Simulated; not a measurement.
## Re(0001) with 2 layers of random Re-Au, 2x2: scattering by chemical disorder

Wanted: resistance against the alloy's length, first Re(0001) with 2 layers of random Re-Au, 2x2.

Calculated with an electronic-structure code; plane-wave DFT, PBE, PAW files; ballistic transport by layer matching (Landauer), zero bias; PAW set soft_1.

## (1) Starting point

The cell holds 48 atoms: 44 Re and 4 Au. Its edges and angles: a = 5.522 Å, b = 5.522 Å, c = 26.749 Å, α = 90.0°, β = 90.0°, γ = 120.0°. It derives from Re. Regions: lead, 40 atoms (40 Re); scattering region, 8 atoms (4 Au and 4 Re). The structure is stacked along c, and the current runs across the ab planes.

## (2) With 2 alloy layers

In 2 layers a share of 0.5 of the sites is given to Au at random. The layers about the cell's end stay perfect and serve as the lead. Disorder leaves little or no symmetry, which makes such runs dear. Energies from -0.05 to 0.05 eV in steps of 0.05 eV are too few for the program's thermal sum, so it prints no conductance; for a metal the transmission near the Fermi level serves, at a fraction of the cost.

The input, input.yaml:

```yaml
crystal:
  lattice:
    - [5.5216, 0.0, 0.0]
    - [-2.7608, 4.7818458695, 0.0]
    - [0.0, 0.0, 26.7492]
  atoms:
    - { symbol: Re, position: [0.1666666667, 0.3333333333, 0.0416666667] }
    - { symbol: Re, position: [0.1666666667, 0.8333333333, 0.0416666667] }
    - { symbol: Re, position: [0.6666666667, 0.3333333333, 0.0416666667] }
    - { symbol: Re, position: [0.6666666667, 0.8333333333, 0.0416666667] }
    - { symbol: Re, position: [0.3333333333, 0.1666666667, 0.125] }
    - { symbol: Re, position: [0.3333333333, 0.6666666667, 0.125] }
    - { symbol: Re, position: [0.8333333333, 0.1666666667, 0.125] }
    - { symbol: Re, position: [0.8333333333, 0.6666666667, 0.125] }
    - { symbol: Re, position: [0.1666666667, 0.3333333333, 0.2083333333] }
    - { symbol: Re, position: [0.1666666667, 0.8333333333, 0.2083333333] }
    - { symbol: Re, position: [0.6666666667, 0.3333333333, 0.2083333333] }
    - { symbol: Re, position: [0.6666666667, 0.8333333333, 0.2083333333] }
    - { symbol: Re, position: [0.3333333333, 0.1666666667, 0.2916666667] }
    - { symbol: Re, position: [0.3333333333, 0.6666666667, 0.2916666667] }
    - { symbol: Re, position: [0.8333333333, 0.1666666667, 0.2916666667] }
    - { symbol: Re, position: [0.8333333333, 0.6666666667, 0.2916666667] }
    - { symbol: Re, position: [0.1666666667, 0.3333333333, 0.375] }
    - { symbol: Re, position: [0.1666666667, 0.8333333333, 0.375] }
    - { symbol: Re, position: [0.6666666667, 0.3333333333, 0.375] }
    - { symbol: Re, position: [0.6666666667, 0.8333333333, 0.375] }
    - { symbol: Au, position: [0.3333333333, 0.1666666667, 0.4583333333] }
    - { symbol: Re, position: [0.3333333333, 0.6666666667, 0.4583333333] }
    - { symbol: Re, position: [0.8333333333, 0.1666666667, 0.4583333333] }
    - { symbol: Au, position: [0.8333333333, 0.6666666667, 0.4583333333] }
    - { symbol: Re, position: [0.1666666667, 0.3333333333, 0.5416666667] }
    - { symbol: Re, position: [0.1666666667, 0.8333333333, 0.5416666667] }
    - { symbol: Au, position: [0.6666666667, 0.3333333333, 0.5416666667] }
    - { symbol: Au, position: [0.6666666667, 0.8333333333, 0.5416666667] }
    - { symbol: Re, position: [0.3333333333, 0.1666666667, 0.625] }
    - { symbol: Re, position: [0.3333333333, 0.6666666667, 0.625] }
    - { symbol: Re, position: [0.8333333333, 0.1666666667, 0.625] }
    - { symbol: Re, position: [0.8333333333, 0.6666666667, 0.625] }
    - { symbol: Re, position: [0.1666666667, 0.3333333333, 0.7083333333] }
    - { symbol: Re, position: [0.1666666667, 0.8333333333, 0.7083333333] }
    - { symbol: Re, position: [0.6666666667, 0.3333333333, 0.7083333333] }
    - { symbol: Re, position: [0.6666666667, 0.8333333333, 0.7083333333] }
    - { symbol: Re, position: [0.3333333333, 0.1666666667, 0.7916666667] }
    - { symbol: Re, position: [0.3333333333, 0.6666666667, 0.7916666667] }
    - { symbol: Re, position: [0.8333333333, 0.1666666667, 0.7916666667] }
    - { symbol: Re, position: [0.8333333333, 0.6666666667, 0.7916666667] }
    - { symbol: Re, position: [0.1666666667, 0.3333333333, 0.875] }
    - { symbol: Re, position: [0.1666666667, 0.8333333333, 0.875] }
    - { symbol: Re, position: [0.6666666667, 0.3333333333, 0.875] }
    - { symbol: Re, position: [0.6666666667, 0.8333333333, 0.875] }
    - { symbol: Re, position: [0.3333333333, 0.1666666667, 0.9583333333] }
    - { symbol: Re, position: [0.3333333333, 0.6666666667, 0.9583333333] }
    - { symbol: Re, position: [0.8333333333, 0.1666666667, 0.9583333333] }
    - { symbol: Re, position: [0.8333333333, 0.6666666667, 0.9583333333] }
kpoints:
  mp_grid: { grid: [5, 5, 1] }
hamiltonian:
  xc: pbe
  pseudopotentials: { kind: paw, paw: { folder: soft_1 } }
scf:
  occupations: { method: fermi_dirac, width: 0.1 }
output:
  transmission:
    leads: [[0, 8]]
    kmesh: [10, 10]
    e_range: [-0.05, 0.05]
    de: 0.05
  write_potential: true
  write_density: true
  volumetric_format: npy
```

Launch:

```console
$ dft run input.yaml --threads 4 --pin off --max-ram 15360MiB --backend cpu --events-out ev --progress --plain --runs-dir out
```

Numbers of over 12 decimals in the logs are rounded to 6 here.

What it wrote:

```text
Engine: dft, x86_64-unknown-linux-gnu
Pseudopotentials: kind: paw
Pseudopotential: Re, paw, valence charge 15, recommended cutoff 420 eV (normal), soft_1/Re.paw
Pseudopotential: Au, paw, valence charge 19, recommended cutoff 420 eV (normal), soft_1/Au.paw
Functional definition: PBE
  parameter kappa = 0.804
  parameter beta = 0.066725
  exchange = pbe_x(kappa = kappa, mu = beta*pi^2/3)
  correlation = pbe_c(beta = beta)
Crystal: 48 atoms, lattice volume = 706.271 Å³
Basis set: ecut = 420 eV, 13787 PW (Γ)
Bands: 442, of which v1, the nominal top of the filled ones, is band 368 counted from 1 (367 counted from 0)
Symmetry: 2 space group operations
Space group: C2 (ITA 5), of the structure as read, at distance tolerance 8.9e-5 Å
k-points: 9 of 25 (time reversal used)
Non-local potential: Re, projectors of the file, l = 0: 3, l = 1: 2, l = 2: 2, l = 3: 1
Non-local potential: Au, projectors of the file, l = 0: 3, l = 1: 2, l = 2: 2, l = 3: 1
PAW form: soft (Blöchl's): semilocal exchange-correlation on the pseudo side does not see the compensation charge
PAW one-centre angular grid: Re, 590 points (default); XC on 64 Gauss nodes
PAW one-centre angular grid: Au, 590 points (default); XC on 64 Gauss nodes
Initial density: superposition of atomic densities (chi_scale 0.1, normalization cell, long waves of neutral atoms (reshape's long-wave potential 14.01 eV rms, cloud 2.87 Å wide))
Initial wavefunctions: pseudopotential atomic-orbital guess
Functional: x = pbe(κ = 0.804, μ = 0.219515), c = pbe(β = 0.066725)
SCF iter   1: F=—  HF=-531010.059007 eV  |F-HF|=—  |Δ(HF+E_count)|=         —  Δρ=2.91e-1  dr2=8.57e3  ethr=3.10e-3  ⟨swp⟩=5.0  Hψ=12630  notcnv=0  defer=7
preconditioner: auto → Kerker (q_TF=auto, 2.747 Å⁻¹)  [metal: Δε(μ)=0.004 eV  Ē_g=6.046 eV  σ=0.100 eV  W_gap=0.01  n_scr=268 (ndim 8)  ℏωp=26.2 eV  f_vac=0.000  D(μ)=31.91/eV (n_scr^D=294)]
SCF iter   2: F=—  HF=-530871.952702 eV  |F-HF|=—  |Δ(HF+E_count)|=    1.38e2  Δρ=7.88e-2  dr2=1.10e3  ethr=3.10e-3  ⟨swp⟩=4.0  Hψ=10562  notcnv=0  defer=83
SCF iter   3: F=—  HF=-530854.713378 eV  |F-HF|=—  |Δ(HF+E_count)|=    1.72e1  Δρ=2.97e-2  dr2=1.89e2  ethr=3.10e-3  ⟨swp⟩=3.1  Hψ=7692  notcnv=0  defer=181
SCF iter   4: F=—  HF=-530849.903175 eV  |F-HF|=—  |Δ(HF+E_count)|=    4.81e0  Δρ=9.16e-3  dr2=3.10e0  ethr=3.10e-3  ⟨swp⟩=3.4  Hψ=8598  notcnv=0  defer=199
SCF iter   5: F=—  HF=-530849.760536 eV  |F-HF|=—  |Δ(HF+E_count)|=   1.43e-1  Δρ=3.78e-3  dr2=2.72e0  ethr=4.22e-4  ⟨swp⟩=2.9  Hψ=5247  notcnv=0  defer=189
SCF iter   6: F=—  HF=-530849.676277 eV  |F-HF|=—  |Δ(HF+E_count)|=   8.43e-2  Δρ=2.02e-3  dr2=6.08e-1  ethr=3.70e-4  ⟨swp⟩=1.1  Hψ=3896  notcnv=0  defer=189
SCF iter   7: F=—  HF=-530849.661125 eV  |F-HF|=—  |Δ(HF+E_count)|=   1.52e-2  Δρ=1.06e-3  dr2=1.31e-1  ethr=8.26e-5  ⟨swp⟩=1.0  Hψ=3789  notcnv=0  defer=189
SCF iter   8: F=—  HF=-530849.657253 eV  |F-HF|=—  |Δ(HF+E_count)|=   3.87e-3  Δρ=4.03e-4  dr2=2.18e-2  ethr=1.79e-5  ⟨swp⟩=1.1  Hψ=4401  notcnv=0  defer=189
SCF iter   9: F=—  HF=-530849.656484 eV  |F-HF|=—  |Δ(HF+E_count)|=   7.69e-4  Δρ=7.51e-5  dr2=7.41e-4  ethr=2.96e-6  ⟨swp⟩=1.7  Hψ=3960  notcnv=0  defer=189
SCF iter  10: F=—  HF=-530849.656509 eV  |F-HF|=—  |Δ(HF+E_count)|=   2.48e-5  Δρ=1.60e-5  dr2=6.36e-6  ethr=1.01e-7  ⟨swp⟩=2.0  Hψ=5369  notcnv=0  defer=189
SCF iter  11: F=—  HF=-530849.658132 eV  |F-HF|=—  |Δ(HF+E_count)|=   1.62e-3  Δρ=5.16e-6  dr2=4.32e-7  ethr=8.64e-10  ⟨swp⟩=2.1  Hψ=5838  notcnv=0  defer=189
SCF iter  12: F=-530849.658132 eV  HF=-530849.658132 eV  |F-HF|=2.53e-8  |Δ(HF+E_count)|=   5.44e-8  Δρ=1.04e-6  dr2=2.94e-8  ethr=1.36e-11  ⟨swp⟩=10.8  Hψ=13625  notcnv=0
SCF 1 converged in 12 iterations: F = -530849.658132 eV  dr2 = 2.94e-8
  greatest PAW one-centre occupation: 1.000 electrons in one spin orbital (limit 2), on the Au atom at site 27 (counted from 0), in its partial waves of l = 0
transmission: 261 of 2600 steps passed
transmission: 520 of 2600 steps passed
[...]
transmission: 2600 of 2600 steps passed
SCF converged after 12 iterations
Free energy (F): -530849.658132 eV
Harris-Foulkes:  -530849.658132 eV  (|F-HF|=2.53e-8)
Internal energy: -530848.405566 eV  (E = F + TS)
E sigma→0 (E₀):  -530849.031849 eV
Entropy (-TS):   -1.252566 eV (-26.095 meV/atom)
Fermi energy:    24.219422 eV
--- Per-component energies (eV) ---
  E_band       = -3705.956661
  E_kinetic    = 25343.585039
  E_local      = -42980.235614  (includes V_loc(G=0)·N_el)
  E_nonlocal   = 3911.488115
  E_hartree    = 16045.368320
  E_xc         = -16565.268358
  E_vxc        = -13831.631936  (∫ρ·V_xc dr)
  E_paw        = -421921.673705  (= ΣΔE_a)
  E_vpaw       = -8239.913440  (= ΣTr[D̂ρ^β])
  E_aug_tail   = 0.008444  (compensation charges beyond the density's cutoff)
  E_ewald      = -94681.677806
  E_smearing   = -1.252566  (= −TS)
  E_closure    = 0.000000  (closes the sum)
  Σ components = -530849.658132   (vs F -530849.658132, Δ=0.00e0)
--- Band table (eV; the first three rows and the last of 9) ---
  k-point 0: bands = [... 364 lower, 24.6480, 24.7350, 24.7895, 24.8680, 24.8697, 24.8839, 24.8919, 25.0180, ... 70 higher]
  k-point 1: bands = [... 364 lower, 24.3019, 24.3161, 24.3330, 24.3645, 24.4327, 24.4399, 24.4670, 24.5663, ... 70 higher]
  k-point 2: bands = [... 364 lower, 23.8709, 23.8950, 23.9422, 23.9850, 24.0198, 24.1208, 24.1715, 24.2085, ... 70 higher]
  k-point 8: bands = [... 364 lower, 23.9213, 23.9933, 24.0530, 24.0830, 24.1338, 24.1589, 24.2641, 24.2926, ... 70 higher]
--- Transmission ---
  basis      : 235 plane waves across, 50 finite elements along
  points     : 52, standing for a mesh of 10 x 10
  energies   : 3 from -0.050000 to 0.050000 eV about the Fermi level, 0.050000 eV apart; the leads are filled to 0.000000 eV, and channels, transmission and decay are at 0.000000 eV
  crystal 0  : Re8, at the sites [0, 8], period 4.4582 Å, over 22.29 Å; its Hamiltonian steps by up to 13.2 meV
    offset         : up to 0.0000 Å between an atom of the period and one for which it stands
    channels       : 5.380000e0 a spin
    conductance    : none, the energies end too early or step too widely for 300 K: set another output.transmission.e_range or a lower de, or, where they end at an eighth of basis.ecutwfc, a higher one
  junction   : crystal 0 to crystal 0, 0.70 to 22.99 Å
    transmission   : 2.500822e0 a spin
    conductance    : none, the energies end too early or step too widely for 300 K: set another output.transmission.e_range or a lower de, or, where they end at an eighth of basis.ecutwfc, a higher one
```

The job ended after 4 min (4 threads of Intel Xeon 6975P-C (Granite Rapids), shared host; peak memory 6.2 GiB; 14 min of CPU time).

In the SCF lines HF is the Harris–Foulkes energy and dr2 the Hartree energy of the density residual, in eV; the loop may stop once dr2 is under the threshold and the program's other checks hold. Hψ counts applications of the Hamiltonian.

Numbers from this step:

| Quantity | Value |
| --- | --- |
| free energy | -530849.6581 eV |
| energy at zero smearing | -530849.0318 eV |
| Fermi energy | 24.22 eV |
| cell area | 26.40 Å² |
| transmission per spin nearest the Fermi level | 2.501 |
| open channels per spin nearest the Fermi level | 5.38 |
| step of the lead's potential | 13.2 meV |

Per spin. Transmission, zone mean against energy, zero at the Fermi level:

```csv
energy (eV),"transmission, zone mean"
-0.0500,2.46
0.0000,2.50
0.0500,2.36
```

Per spin. Table of open channels, zone mean, lead by energy, zero at the Fermi level:

```csv
energy (eV),"open channels, zone mean, lead"
-0.0500,5.26
0.0000,5.38
0.0500,5.08
```

Transmission over k1 and k2. At 0.0000 eV from the Fermi level.

Values, 10 rows by 10 columns:
```
1.62 2.12 1.91 1.32 1.67 2.50 2.09 2.57 2.30 2.16
2.23 1.92 1.78 1.73 1.43 1.24 1.67 2.42 2.30 2.06
2.23 2.52 2.17 3.67 4.69 3.80 1.43 1.32 2.43 2.16
1.62 1.92 2.17 4.67 5.95 5.96 4.69 1.73 1.91 1.62
1.39 2.12 1.78 3.67 5.95 5.90 5.95 3.67 1.78 2.12
1.62 1.62 1.91 1.73 4.69 5.96 5.95 4.67 2.17 1.92
2.23 2.16 2.43 1.32 1.43 3.80 4.69 3.67 2.17 2.52
2.23 2.06 2.30 2.42 1.67 1.24 1.43 1.73 1.78 1.92
1.62 2.16 2.30 2.57 2.09 2.50 1.67 1.32 1.91 2.12
1.39 1.62 2.43 2.42 2.09 1.81 2.09 2.42 2.43 1.62
```
Columns: k1 (b1) from -0.5 to 0.4; rows upwards: k2 (b2) from -0.5 to 0.4.

Open channels over k1 and k2. At 0.0000 eV from the Fermi level.

Ten even steps from '_' (3.0) to '@' (11.0):
```
..--..__..--........
::............::....
::__..%%%%%%..__::..
......%%@@@@%%......
..--..%%@@%%@@%%..--
........%%@@@@%%....
::..::__..%%%%%%..__
::....::............
..........--..__..--
....::::......::::..
```
Columns: k1 (b1) from -0.5 to 0.4; rows upwards: k2 (b2) from -0.5 to 0.4.

Over the solved energies the transmission per spin lies between 2.36 and 2.50, out of 5.24 channels of the lead on average (up to 5.38).

(Part 1 of 2 ends here.)

[Logs are printed without paths, hosts, clocks, repeated set-up lines and the standing remarks that a program may print on its own settings, such as how far it seeks lower states.]

[Hosts, paths, dates, database ids (printed as entryN), source tags and the programs' standing remarks are cut or masked in the printed files.]
